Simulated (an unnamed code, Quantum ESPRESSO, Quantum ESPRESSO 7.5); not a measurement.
# Au(111), 4 layers, one monolayer of Cl on fcc sites: capacitance across a vacuum gap

Aim: potential against charge for Au(111), 4 layers, one monolayer of Cl on fcc sites facing a metal electrode, and the capacitance that follows.

Method: plane-wave DFT, PBE, GBRV ultrasoft pseudopotentials (geometry by the unnamed code with PAW datasets; geometry under PBE), in Quantum ESPRESSO 7.5.

## 1. The structure

The cell holds 5 atoms: 4 Au and 1 Cl. Its edges and angles: a = 2.885 Å, b = 2.885 Å, c = 25.067 Å, α = 90.0°, β = 90.0°, γ = 60.0°. It derives from Au. Vacuum lies along c.

This run has no spin polarisation although its electron count is odd. A spin-polarised state was not tried and may lie lower.

## 2. Geometry from the unnamed code

A relaxation in the unnamed code fixes the structure of this slab for the runs on it.

The input, input.yaml:

```yaml
crystal:
  lattice:
    - [2.8849956672, 0.0, 0.0]
    - [1.4424978336, 2.4984795376, 0.0]
    - [0.0, 0.0, 25.0667672949]
  atoms:
    - { symbol: Au, position: [0.0, 0.0, 0.3111689636] }
    - { symbol: Au, position: [0.3333333333, 0.3333333333, 0.4051415557] }
    - { symbol: Au, position: [0.6666666667, 0.6666666667, 0.4991141478] }
    - { symbol: Au, position: [0.0, 0.0, 0.5930867399] }
    - { symbol: Cl, position: [0.3333333333, 0.3333333333, 0.6609056166] }
kpoints:
  mp_grid: { grid: [12, 12, 1] }
hamiltonian:
  xc: pbe
scf:
  occupations: { method: fermi_dirac, width: 0.1 }
  convergence: { dr2_threshold: 1.0e-08 }
efield:
  axis: 3
  dipole_correction: true
  ramp_position: 0.97
  ramp_width: 0.04
relax:
  f_tol: 0.01
  constraints: [{ sites: [0, 1] }]
output:
  write_potential: true
  write_density: true
  volumetric_format: npy
```

Command:

```
$ dft run input.yaml --threads 4 --pin off --max-ram 8192MiB --backend cpu --events-out ev --progress --plain --runs-dir out
```

Numbers of over 12 decimals in the logs are rounded to 6 here.

The program printed:

```text
Engine: dft, aarch64-unknown-linux-gnu
Pseudopotentials: kind: paw
Pseudopotential: Au, paw, valence charge 19, recommended cutoff 420 eV (normal), Au.paw
Pseudopotential: Cl, paw, valence charge 7, recommended cutoff 420 eV (normal), Cl.paw
Functional definition: PBE
  parameter kappa = 0.804
  parameter beta = 0.066725
  exchange = pbe_x(kappa = kappa, mu = beta*pi^2/3)
  correlation = pbe_c(beta = beta)
Crystal: 5 atoms, lattice volume = 180.684 Å³
Basis set: ecut = 420 eV, 3551 PW (Γ), exchange–correlation on 40×40×360 points (8 copies of the dense FFT grid, shifted against one another)
Bands: 50, of which v1, the nominal top of the filled ones, is band 42 counted from 1 (41 counted from 0)
Symmetry: 6 space group operations
Space group: P3m1 (ITA 156), of the structure as read, at distance tolerance 5.7e-5 Å
k-points: 19 of 144 (time reversal used)
Non-local potential: Au, projectors of the file, l = 0: 3, l = 1: 2, l = 2: 2, l = 3: 1
Non-local potential: Cl, projectors of the file, l = 0: 2, l = 1: 2, l = 2: 2
PAW form: soft (Blöchl's): semilocal exchange-correlation on the pseudo side does not see the compensation charge
PAW one-centre angular grid: Au, 590 points (default); XC on 64 Gauss nodes
PAW one-centre angular grid: Cl, 110 points (default); XC on 64 Gauss nodes
Initial density: superposition of atomic densities (neutral atoms: chi_scale 0, normalization atom), corrected by the library's trained network
Initial wavefunctions: pseudopotential atomic-orbital guess
Functional: x = pbe(κ = 0.804, μ = 0.219515), c = pbe(β = 0.066725)
SCF iter   1: F=—  HF=-53674.746310 eV  |F-HF|=—  |Δ(HF+E_count)|=         —  Δρ=8.84e-3  dr2=3.09e0  ethr=1.77e-3  p=-0.037 e·Å  D=-3.73e-2 V/Å  ΔV_dip=0.94 eV  dr2_dipole=1.86e0  V_vac-E_F(+/−)=5.52/4.58 eV  ⟨swp⟩=10.6  Hψ=4649  notcnv=0  defer=16
efield: sawtooth ramp at fractional position 0.9700 (set: `efield.ramp_position`, or a place that a band, a saddle search or an elastic batch's reference lends), width 0.0400; the density the first Hamiltonian is built on has a dipole p = -0.037 e·Å; the dipole correction subtracts the counter field D = -3.73e-2 V/Å, which shifts the + side's vacuum level by +0.94 eV against the − side's; the planar-averaged density in the ramp window peaks in size at 2.0e-5 e/Å³
preconditioner: auto → LDOS  [metal: Δε(μ)=0.008 eV  Ē_g=9.967 eV  σ=0.100 eV  W_gap=0.02  n_scr=18 (ndim 8)  ℏωp=19.7 eV  f_vac=0.525  D(μ)=2.41/eV (n_scr^D=12)  β→1.0]
SCF iter   2: F=—  HF=-53674.687948 eV  |F-HF|=—  |Δ(HF+E_count)|=   5.84e-2  Δρ=3.57e-3  dr2=1.02e-1  ethr=1.77e-3  p=-0.000 e·Å  D=-4.23e-4 V/Å  ΔV_dip=0.01 eV  dr2_dipole=4.83e-2  V_vac-E_F(+/−)=5.41/5.40 eV  ⟨swp⟩=1.7  Hψ=1151  notcnv=0  defer=33
SCF iter   3: F=—  HF=-53674.679138 eV  |F-HF|=—  |Δ(HF+E_count)|=   8.81e-3  Δρ=1.51e-3  dr2=1.30e-2  ethr=1.22e-4  p=-0.013 e·Å  D=-1.35e-2 V/Å  ΔV_dip=0.34 eV  dr2_dipole=1.60e-3  V_vac-E_F(+/−)=5.49/5.15 eV  ⟨swp⟩=2.1  Hψ=1377  notcnv=0  defer=34
SCF iter   4: F=—  HF=-53674.677676 eV  |F-HF|=—  |Δ(HF+E_count)|=   1.46e-3  Δρ=8.05e-4  dr2=3.55e-3  ethr=1.57e-5  p=-0.011 e·Å  D=-1.09e-2 V/Å  ΔV_dip=0.27 eV  dr2_dipole=1.28e-5  V_vac-E_F(+/−)=5.48/5.20 eV  ⟨swp⟩=2.1  Hψ=1377  notcnv=0  defer=34
SCF iter   5: F=—  HF=-53674.677309 eV  |F-HF|=—  |Δ(HF+E_count)|=   3.67e-4  Δρ=3.21e-4  dr2=4.68e-4  ethr=4.28e-6  p=-0.012 e·Å  D=-1.16e-2 V/Å  ΔV_dip=0.29 eV  dr2_dipole=5.82e-6  V_vac-E_F(+/−)=5.48/5.19 eV  ⟨swp⟩=2.0  Hψ=1310  notcnv=0  defer=34
SCF iter   6: F=—  HF=-53674.677253 eV  |F-HF|=—  |Δ(HF+E_count)|=   5.65e-5  Δρ=8.53e-5  dr2=4.72e-5  ethr=5.63e-7  p=-0.012 e·Å  D=-1.16e-2 V/Å  ΔV_dip=0.29 eV  dr2_dipole=9.62e-8  V_vac-E_F(+/−)=5.48/5.19 eV  ⟨swp⟩=2.0  Hψ=1384  notcnv=0  defer=34
SCF iter   7: F=—  HF=-53674.677246 eV  |F-HF|=—  |Δ(HF+E_count)|=   6.69e-6  Δρ=2.64e-5  dr2=5.10e-6  ethr=5.68e-8  p=-0.011 e·Å  D=-1.15e-2 V/Å  ΔV_dip=0.29 eV  dr2_dipole=1.98e-7  V_vac-E_F(+/−)=5.47/5.19 eV  ⟨swp⟩=2.6  Hψ=1563  notcnv=0  defer=34
SCF iter   8: F=—  HF=-53674.677341 eV  |F-HF|=—  |Δ(HF+E_count)|=   9.49e-5  Δρ=7.27e-6  dr2=5.12e-7  ethr=6.15e-9  p=-0.011 e·Å  D=-1.15e-2 V/Å  ΔV_dip=0.29 eV  dr2_dipole=4.12e-8  V_vac-E_F(+/−)=5.47/5.19 eV  ⟨swp⟩=2.2  Hψ=1396  notcnv=0  defer=34
SCF iter   9: F=—  HF=-53674.677341 eV  |F-HF|=—  |Δ(HF+E_count)|=   9.64e-9  Δρ=2.93e-6  dr2=3.17e-8  ethr=6.17e-10  p=-0.011 e·Å  D=-1.15e-2 V/Å  ΔV_dip=0.29 eV  dr2_dipole=2.09e-10  V_vac-E_F(+/−)=5.47/5.19 eV  ⟨swp⟩=2.1  Hψ=1366  notcnv=0  defer=34
SCF iter  10: F=-53674.677341 eV  HF=-53674.677341 eV  |F-HF|=5.05e-8  |Δ(HF+E_count)|=   1.00e-7  Δρ=9.10e-7  dr2=2.60e-9  ethr=1.20e-11  p=-0.011 e·Å  D=-1.15e-2 V/Å  ΔV_dip=0.29 eV  dr2_dipole=2.72e-10  V_vac-E_F(+/−)=5.47/5.19 eV  ⟨swp⟩=10.3  Hψ=6848  notcnv=0
SCF 1 converged in 10 iterations: F = -53674.677341 eV  dr2 = 2.60e-9
  greatest PAW one-centre occupation: 1.000 electrons in one spin orbital (limit 2), on the Au atom at site 2 (counted from 0), in its partial waves of l = 0
relax step   1: F+E_penalty+E_count = -53674.67734112 eV  Δ(F+E_penalty+E_count) = +0.000e0 eV  max|allowed force component| = 4.550e0 eV/Å  Δτ_max = 0.0000 Å  (10 SCF iters, accepted)
Initial density: handed on by an earlier stage of this run
Initial wavefunctions: those handed on with the density
iter 1 solved again at ethr=1.85e-3 eV; its pass at ethr=3.10e-3 eV (dr2=1.54e0 eV) is discarded
SCF iter   1: F=—  HF=-53675.442410 eV  |F-HF|=—  |Δ(HF+E_count)|=         —  Δρ=6.85e-3  dr2=1.53e0  ethr=1.85e-3  p=-0.011 e·Å  D=-1.15e-2 V/Å  ΔV_dip=0.29 eV  dr2_dipole=8.29e-1  V_vac-E_F(+/−)=5.61/5.32 eV  ⟨swp⟩=1.0  Hψ=3365  notcnv=0  defer=35
efield: sawtooth ramp at fractional position 0.9700 (set: `efield.ramp_position`, or a place that a band, a saddle search or an elastic batch's reference lends), width 0.0400; the density the first Hamiltonian is built on has a dipole p = -0.011 e·Å; the dipole correction subtracts the counter field D = -1.15e-2 V/Å, which shifts the + side's vacuum level by +0.29 eV against the − side's; the planar-averaged density in the ramp window peaks in size at 5.3e-6 e/Å³
preconditioner: auto → LDOS  [metal: Δε(μ)=0.167 eV  Ē_g=9.770 eV  σ=0.100 eV  W_gap=0.39  n_scr=18 (ndim 8)  ℏωp=19.7 eV  f_vac=0.517  D(μ)=1.93/eV (n_scr^D=10)  β→1.0]
SCF iter   2: F=—  HF=-53675.418368 eV  |F-HF|=—  |Δ(HF+E_count)|=   2.40e-2  Δρ=3.60e-3  dr2=1.94e-1  ethr=1.84e-3  p=-0.042 e·Å  D=-4.23e-2 V/Å  ΔV_dip=1.06 eV  dr2_dipole=1.07e-1  V_vac-E_F(+/−)=6.16/5.10 eV  ⟨swp⟩=2.4  Hψ=1182  notcnv=0  defer=35
[...]
SCF iter   5: F=—  HF=-53675.634411 eV  |F-HF|=—  |Δ(HF+E_count)|=   8.60e-7  Δρ=5.12e-5  dr2=3.07e-5  ethr=1.85e-7  p=-0.039 e·Å  D=-3.93e-2 V/Å  ΔV_dip=0.98 eV  dr2_dipole=1.16e-8  V_vac-E_F(+/−)=6.15/5.17 eV  ⟨swp⟩=1.7  Hψ=1140  notcnv=0  defer=36
SCF iter   6: F=—  HF=-53675.634414 eV  |F-HF|=—  |Δ(HF+E_count)|=   2.67e-6  Δρ=1.80e-5  dr2=3.43e-6  ethr=3.69e-8  p=-0.039 e·Å  D=-3.92e-2 V/Å  ΔV_dip=0.98 eV  dr2_dipole=7.65e-8  V_vac-E_F(+/−)=6.15/5.17 eV  ⟨swp⟩=1.5  Hψ=985  notcnv=0  defer=36
SCF iter   7: F=—  HF=-53675.634472 eV  |F-HF|=—  |Δ(HF+E_count)|=   5.77e-5  Δρ=4.97e-6  dr2=5.32e-8  ethr=4.13e-9  p=-0.039 e·Å  D=-3.92e-2 V/Å  ΔV_dip=0.98 eV  dr2_dipole=3.00e-9  V_vac-E_F(+/−)=6.15/5.17 eV  ⟨swp⟩=2.2  Hψ=1333  notcnv=0  defer=36
SCF iter   8: F=—  HF=-53675.634472 eV  |F-HF|=—  |Δ(HF+E_count)|=   1.42e-7  Δρ=1.54e-6  dr2=2.16e-8  ethr=1.20e-11  p=-0.039 e·Å  D=-3.92e-2 V/Å  ΔV_dip=0.98 eV  dr2_dipole=2.15e-9  V_vac-E_F(+/−)=6.15/5.17 eV  ⟨swp⟩=10.7  Hψ=7044  notcnv=0
SCF iter   9: F=-53675.634472 eV  HF=-53675.634472 eV  |F-HF|=1.83e-9  |Δ(HF+E_count)|=   4.95e-9  Δρ=6.06e-7  dr2=1.71e-9  ethr=1.20e-11  p=-0.039 e·Å  D=-3.92e-2 V/Å  ΔV_dip=0.98 eV  dr2_dipole=4.72e-10  V_vac-E_F(+/−)=6.15/5.17 eV  ⟨swp⟩=9.5  Hψ=6299  notcnv=0
SCF 3 converged in 9 iterations: F = -53675.634472 eV  dr2 = 1.71e-9
relax step   3: F+E_penalty+E_count = -53675.63447185 eV  Δ(F+E_penalty+E_count) = -2.323e-1 eV  max|allowed force component| = 7.826e-1 eV/Å  Δτ_max = 0.1947 Å  (9 SCF iters, accepted)
[...]
relax step   4: F+E_penalty+E_count = -53675.73666269 eV  Δ(F+E_penalty+E_count) = -1.022e-1 eV  max|allowed force component| = 3.535e-1 eV/Å  Δτ_max = 0.1948 Å  (9 SCF iters, accepted)
[...]
relax step   5: F+E_penalty+E_count = -53675.78780328 eV  Δ(F+E_penalty+E_count) = -5.114e-2 eV  max|allowed force component| = 1.690e-1 eV/Å  Δτ_max = 0.2000 Å  (9 SCF iters, accepted)
[...]
relax step   6: F+E_penalty+E_count = -53675.80537683 eV  Δ(F+E_penalty+E_count) = -1.757e-2 eV  max|allowed force component| = 2.299e-2 eV/Å  Δτ_max = 0.2000 Å  (9 SCF iters, accepted)
SCF iter   1: F=—  HF=-53675.805694 eV  |F-HF|=—  |Δ(HF+E_count)|=         —  Δρ=5.24e-4  dr2=4.77e-4  ethr=8.51e-6  p=-0.058 e·Å  D=-5.79e-2 V/Å  ΔV_dip=1.45 eV  dr2_dipole=5.80e-5  V_vac-E_F(+/−)=6.66/5.21 eV  ⟨swp⟩=3.3  Hψ=2077  notcnv=0  defer=34
efield: sawtooth ramp at fractional position 0.9700 (set: `efield.ramp_position`, or a place that a band, a saddle search or an elastic batch's reference lends), width 0.0400; the density the first Hamiltonian is built on has a dipole p = -0.058 e·Å; the dipole correction subtracts the counter field D = -5.79e-2 V/Å, which shifts the + side's vacuum level by +1.45 eV against the − side's; the planar-averaged density in the ramp window peaks in size at 1.6e-5 e/Å³
preconditioner: auto → LDOS  [metal: Δε(μ)=0.147 eV  Ē_g=9.362 eV  σ=0.100 eV  W_gap=0.34  n_scr=18 (ndim 8)  ℏωp=19.7 eV  f_vac=0.485  D(μ)=2.07/eV (n_scr^D=10)  β→1.0]
SCF iter   2: F=—  HF=-53675.805701 eV  |F-HF|=—  |Δ(HF+E_count)|=   6.72e-6  Δρ=3.35e-4  dr2=5.32e-4  ethr=5.75e-7  p=-0.059 e·Å  D=-5.91e-2 V/Å  ΔV_dip=1.48 eV  dr2_dipole=2.59e-6  V_vac-E_F(+/−)=6.68/5.20 eV  ⟨swp⟩=2.9  Hψ=1927  notcnv=0  defer=34
SCF iter   3: F=—  HF=-53675.805587 eV  |F-HF|=—  |Δ(HF+E_count)|=   1.14e-4  Δρ=1.14e-4  dr2=7.09e-5  ethr=5.75e-7  p=-0.058 e·Å  D=-5.84e-2 V/Å  ΔV_dip=1.46 eV  dr2_dipole=1.35e-6  V_vac-E_F(+/−)=6.67/5.21 eV  ⟨swp⟩=2.0  Hψ=1476  notcnv=0  defer=34
SCF iter   4: F=—  HF=-53675.805566 eV  |F-HF|=—  |Δ(HF+E_count)|=   2.06e-5  Δρ=2.35e-5  dr2=2.08e-6  ethr=8.54e-8  p=-0.058 e·Å  D=-5.85e-2 V/Å  ΔV_dip=1.47 eV  dr2_dipole=2.56e-7  V_vac-E_F(+/−)=6.67/5.21 eV  ⟨swp⟩=2.4  Hψ=1439  notcnv=0  defer=34
SCF iter   5: F=—  HF=-53675.805638 eV  |F-HF|=—  |Δ(HF+E_count)|=   7.18e-5  Δρ=5.35e-6  dr2=8.92e-8  ethr=2.50e-9  p=-0.058 e·Å  D=-5.85e-2 V/Å  ΔV_dip=1.47 eV  dr2_dipole=6.32e-10  V_vac-E_F(+/−)=6.67/5.21 eV  ⟨swp⟩=3.0  Hψ=1788  notcnv=0  defer=34
SCF iter   6: F=—  HF=-53675.805638 eV  |F-HF|=—  |Δ(HF+E_count)|=   2.76e-8  Δρ=1.93e-6  dr2=1.21e-8  ethr=1.07e-10  p=-0.058 e·Å  D=-5.85e-2 V/Å  ΔV_dip=1.47 eV  dr2_dipole=1.59e-9  V_vac-E_F(+/−)=6.67/5.21 eV  ⟨swp⟩=2.5  Hψ=1577  notcnv=0  defer=34
SCF iter   7: F=-53675.805638 eV  HF=-53675.805638 eV  |F-HF|=2.75e-9  |Δ(HF+E_count)|=   8.90e-9  Δρ=5.60e-7  dr2=1.18e-9  ethr=1.20e-11  p=-0.058 e·Å  D=-5.85e-2 V/Å  ΔV_dip=1.47 eV  dr2_dipole=9.88e-11  V_vac-E_F(+/−)=6.67/5.21 eV  ⟨swp⟩=9.6  Hψ=6342  notcnv=0
SCF 7 converged in 7 iterations: F = -53675.805638 eV  dr2 = 1.18e-9
relax step   7: F+E_penalty+E_count = -53675.80563806 eV  Δ(F+E_penalty+E_count) = -2.612e-4 eV  max|allowed force component| = 8.833e-4 eV/Å  Δτ_max = 0.0234 Å  (7 SCF iters, accepted)
NSCF: frozen V_eff on 19 k-points
the band table was solved once a step of the walk had ended and its energy, with any forces and stress, was formed, with the checks that follow a solve (5156 applications of the Hamiltonian). They found nothing against the state; the energy, forces and stress were not computed again (output.eigenvalues in the input reference)
SCF converged after 7 iterations
Free energy (F): -53675.805638 eV
Harris-Foulkes:  -53675.805638 eV  (|F-HF|=2.75e-9)
Internal energy: -53675.738600 eV  (E = F + TS)
E sigma→0 (E₀):  -53675.772119 eV
Entropy (-TS):   -0.067038 eV (-13.408 meV/atom)
Fermi energy:    5.228858 eV
Dipole field:    D = -0.058518 V/Å  (p = -0.058431 e·Å, saw-weighted, corrected)
Work function:   Φ+ = 6.6719 eV   Φ− = 5.2051 eV
Levels:          The Fermi level and band energies are counted from a zero that moves with the ramp; work functions are not
--- Per-component energies (eV) ---
  E_band       = -1980.479200
  E_kinetic    = 2577.907569
  E_local      = -124570.895920  (includes V_loc(G=0)·N_el)
  E_nonlocal   = 326.987891
  E_hartree    = 61175.251740
  E_xc         = -1016.633313
  E_vxc        = -1219.487040  (∫ρ·V_xc dr)
  E_paw        = -39486.427002  (= ΣΔE_a)
  E_vpaw       = -1443.755048  (= ΣTr[D̂ρ^β])
  E_aug_tail   = 0.005909  (compensation charges beyond the density's cutoff)
  E_efield     = 0.001710  (sawtooth field / dipole correction)
  E_vefield    = -1.745258  (∫n·V_field dr)
  E_ewald      = 47318.062816
  E_smearing   = -0.067038  (= −TS)
  E_closure    = 0.000000  (closes the sum)
  Σ components = -53675.805638   (vs F -53675.805638, Δ=0.00e0)
--- Forces (eV/Å), atoms counted from 1 ---
  atom   1  Au    -0.00000000     0.00000000    -0.53130148
  atom   2  Au     0.00000000     0.00000000     0.52968004
  atom   3  Au     0.00000000     0.00000000     0.00011042
  atom   4  Au     0.00000000    -0.00000000     0.00061208
  atom   5  Cl    -0.00000000     0.00000000     0.00088333
  max |Σ_I F_I| component: 1.56e-5 eV/Å
--- Band table (eV; the first three rows and the last of 19) ---
  k-point 0: bands = [... 38 lower, 2.9457, 3.2171, 3.2171, 4.5715, 6.1506, 6.1506, 6.9738, 10.0449, ... 4 higher]
  k-point 1: bands = [... 38 lower, 2.9406, 3.2229, 3.3867, 5.0025, 5.6221, 6.0434, 7.2609, 10.1980, ... 4 higher]
  k-point 2: bands = [... 38 lower, 2.9212, 3.2350, 3.8857, 4.3791, 5.7425, 5.7686, 8.0048, 10.6590, ... 4 higher]
  k-point 18: bands = [... 38 lower, 3.2096, 4.1295, 8.1996, 8.2238, 8.2542, 8.8319, 10.1128, 10.2488, ... 4 higher]
--- Relaxed structure (7 steps of the walk, 7 accepted, 0 SCFs on fresh bases) ---
  F+E_penalty+E_count = -53675.80563806 eV   max|allowed force component| = 8.833e-4 eV/Å
  atoms:
    - { symbol: Au, position: [-1.4802973661453342e-17, -1.4802973661453342e-17, 0.311169] }
    - { symbol: Au, position: [0.333333, 0.333333, 0.405142] }
    - { symbol: Au, position: [0.666667, 0.666667, 0.502936] }
    - { symbol: Au, position: [-3.293928696517451e-18, -1.480297366145334e-17, 0.600245] }
    - { symbol: Cl, position: [0.333333, 0.333333, 0.701075] }
```

Run time: 24 s. Hardware: 4 threads of Arm Neoverse V2, shared host; peak memory 0.53 GiB; 91 s of CPU time.

Relaxation path:

```csv
step,energy less that of the first step (eV),largest force component (eV/Å)
1,0.0000,4.5497
2,-0.7249,1.8162
3,-0.9571,0.7826
4,-1.0593,0.3535
5,-1.1105,0.1690
6,-1.1280,0.0230
7,-1.1283,0.0009
```

Forces are held to the 6 operations that the run works with; a distortion that breaks them can't arise in this run.

The atoms that moved most (Å):

```csv
atom,dx,dy,dz,length
Cl5,0.000,0.000,1.007,1.007
Au4,0.000,0.000,0.179,0.179
Au3,0.000,0.000,0.096,0.096
```

Final coordinates:

```xyz
5
Lattice="2.8850 0.0000 0.0000 1.4425 2.4985 0.0000 0.0000 0.0000 25.0668" Properties=species:S:1:pos:R:3
Au    0.0000    0.0000    7.8000
Au    1.4425    0.8328   10.1556
Au    2.8850    1.6657   12.6070
Au    0.0000    0.0000   15.0462
Cl    1.4425    0.8328   17.5737
```

The relaxation lowers the energy by 226 meV an atom. Held were the atoms numbered 1 and 2; the forces quoted are those on the free ones.

This step gave:

```
free energy                     : -53675.8056 eV
energy at zero smearing         : -53675.7721 eV
smearing term TS                : 0.06704 eV
Fermi energy                    : 5.229 eV
symmetry operations             : 6
work function of the upper face : 6.672 eV
work function of the lower face : 5.205 eV
dipole along the normal         : -0.05843 e·Å
```

(Part 1 of 6 ends here.)

[Logs are printed without paths, hosts, clocks, repeated set-up lines and the standing remarks that a program may print on its own settings, such as how far it seeks lower states.]

[Hosts, paths, dates, database ids (printed as entryN), source tags and the programs' standing remarks are cut or masked in the printed files.]

[Maps of the electrostatic potential energy from the unnamed code leave out the sawtooth potential of an applied field or a dipole correction, so their vacuum need not be flat; planar profiles and work functions include it.]
